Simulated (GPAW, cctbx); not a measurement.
# Reading charge transfer from structure factors

ZnSe, F-43m (no. 216), a = 5.7374 Å, b = 5.7374 Å, c = 5.7374 Å, α = 90.00°, β = 90.00°, γ = 90.00°.

| atom | mult. | x | y | z |
| --- | --- | --- | --- | --- |
| Se1 | 4 | 1/4 | 3/4 | 3/4 |
| Zn1 | 4 | 0 | 0 | 0 |

The structure was built from the zinc-blende structure type, with a starting volume within about 10 % of a database entry's, and then relaxed; it need not be the stable form.

Absolute values of the static structure factors of the conventional cell from DFT (PBE, GPAW) against free spherical atoms, in electrons:

| hkl | d (Å) | free atoms | crystal |
| --- | --- | --- | --- |
| 111 | 3.312 | 156.41 | 156.72 |
| 020 | 2.869 | 11.62 | 12.25 |
| 022 | 2.029 | 190.45 | 190.11 |
| 131 | 1.730 | 126.37 | 125.97 |
| 222 | 1.656 | 10.71 | 10.49 |
| 040 | 1.434 | 162.87 | 162.72 |
| 133 | 1.316 | 110.07 | 110.26 |
| 042 | 1.283 | 11.65 | 11.46 |
| 242 | 1.171 | 144.32 | 144.49 |
| 333 | 1.104 | 98.39 | 98.49 |

**Question.** Which way does charge move, and which reflections show it best?

Project each element's phase sum on the total phase. |F| rises if density moves to atoms that scatter in phase and falls if it moves to atoms that scatter against it; the rule is for low angles, since changes of shape take over beyond. Where all elements are in phase the terms compete, and the compactness of the donor's and the acceptor's density matters too.

| hkl | Se in phase | Zn in phase | change (e) | (%) |
| --- | --- | --- | --- | --- |
| 111 | +3.0 | +2.7 | +0.31 | +0.2 |
| 020 | +4.0 | -4.0 | +0.63 | +5.4 |
| 022 | +4.0 | +4.0 | -0.34 | -0.2 |
| 131 | +3.0 | +2.7 | -0.40 | -0.3 |
| 222 | +4.0 | -4.0 | -0.23 | -2.1 |
| 040 | +4.0 | +4.0 | -0.15 | -0.1 |
| 133 | +3.0 | +2.6 | +0.20 | +0.2 |
| 042 | +4.0 | -4.0 | -0.18 | -1.6 |

Low-angle reflections that set elements apart and change by more than 0.05 e: 020. The sign fits a gain of density on Se and a loss on Zn. The best witness is 020, +5.4 %, where Se enters with +4.0. The real-space density agrees: Voronoi charges Se -0.24, Zn +0.24 e. The shortest bond, Se–Zn, has Δρ = +0.09 e/Å³ at its midpoint, a covalent bond charge.

Measured cost of the runs behind these results (ZnSe), on shared hosts:

| program | run | level | atoms | k-mesh | cutoff | hardware | wall time |
| --- | --- | --- | --- | --- | --- | --- | --- |
| GPAW | relaxation | PBE | 2 | 4×4×4 | 570 eV | 4 MPI ranks of Arm Neoverse V2 | 6.1 s |
| GPAW | SCF and density | PBE | 2 | 6×6×6 | 450 eV | 4 MPI ranks of Arm Neoverse V2 | 3.8 s |
| cctbx | structure factors | – | – | – | – | 1 thread of Arm Neoverse V2 | 0.27 s |

Each time is that of one step. Some steps read the files of earlier runs, which need not all be listed here.
